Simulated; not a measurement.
## Ti (model cell, started as body-centred cubic), mode at q = (0, 0.167, 0.333) of 117.8i cm⁻¹, pattern of space group no. 2: energy from the parent against largest atomic shift, fitted and tested on a withheld row

System: Ti (model cell, started as body-centred cubic), mode at q = (0, 0.167, 0.333) of 117.8i cm⁻¹, pattern of space group no. 2, 6 Ti in the cell. Cell as run: a = 2.740, b = 5.247, c = 6.897 Å, angles 78.0, 97.6, 100.0°, 6 atoms. From the study “Ti (model cell, started as body-centred cubic): a soft mode frozen in”.

Method: DFT LDA, scalar-relativistic, plane waves, PAW; PAW set soft_1. Settings shared by all rows: cutoff 420 eV, Methfessel-Paxton occupations, smearing width 0.2 eV. Each path keeps the symmetry of its pattern, so a lower phase may lie along a pattern not tried. The starting cell was built on a prototype and not taken from a measurement, so the phase need not exist.

Computed values, one withheld:

```csv
largest atomic shift (Å),energy from the parent (meV/atom)
0,0.00
0.04,-1.15
0.08,-3.98
0.14,?
0.22,-10.87
0.32,7.21
```

**Question.** Fit the rows given and predict the energy from the parent at largest atomic shift = 0.14 Å.

**Law.** Measured from the parent, where it is zero, the energy is expanded in even powers of the amplitude, as for a mode whose two signs are alike. In symbols, E = c2 u² + c4 u⁴ + c6 u⁶, with energy from the parent in meV/atom.

**Fit.** Least squares on 4 rows gives c2 = -698.799, c4 = 11847 and c6 = -42336.2.

```csv
largest atomic shift (Å),computed,fit,computed − fit
0.04,-1.15,-1.088,-0.062
0.08,-3.98,-3.998,0.018
0.22,-10.87,-10.870,0.000
0.32,7.21,7.210,0.000
```

The quadratic term is negative, so the parent is unstable along this mode; the fit's minimum lies at u = 0.192 Å, 11.8 meV/atom down.

**Prediction.** At largest atomic shift = 0.14 Å the law predicts -9.464 meV/atom. The computed value is -8.97 meV/atom, 0.494 above the prediction (5.2 % of it). The row lies between fitted rows, so this is an interpolation.

So the prediction fails: the law follows the fitted rows but not this one.

Wall times in the study that this comes from, which may hold more runs than are used here (LDA, Ti, cutoff 420 eV), all on 8 threads of AMD EPYC 9B45 (Zen 5), shared host:

| run | atoms | k-mesh | q-mesh | runs | wall time |
| --- | --- | --- | --- | --- | --- |
| SCF | 1 | 8×8×8 | – | 1 | 0.16 s |
| cell relaxation | 1 | 8×8×8 | – | 1 | 0.41 s |
| cell relaxation | 1 | 18×18×18 | – | 2 | 0.71 to 0.76 s each |
| DFPT phonons | 1 | 18×18×18 | 6×6×6 | 1 | 64 s |
| SCF | 2 | 16×16×10 | – | 7 | 0.65 to 0.85 s each |
| cell relaxation | 2 | 16×16×10 | – | 1 | 7.1 s |
| cell relaxation | 2 | 18×18×10 | – | 1 | 1.3 s |
| DFPT phonons | 2 | 18×18×10 | – | 1 | 5.3 s |
| SCF | 6 | 14×8×6 | – | 6 | 3.4 to 3.9 s each |

[Logs are printed without paths, hosts, clocks, repeated set-up lines and the standing remarks that a program may print on its own settings, such as how far it seeks lower states.]

[Hosts, paths, dates, database ids (printed as entryN), source tags and the programs' standing remarks are cut or masked in the printed files.]
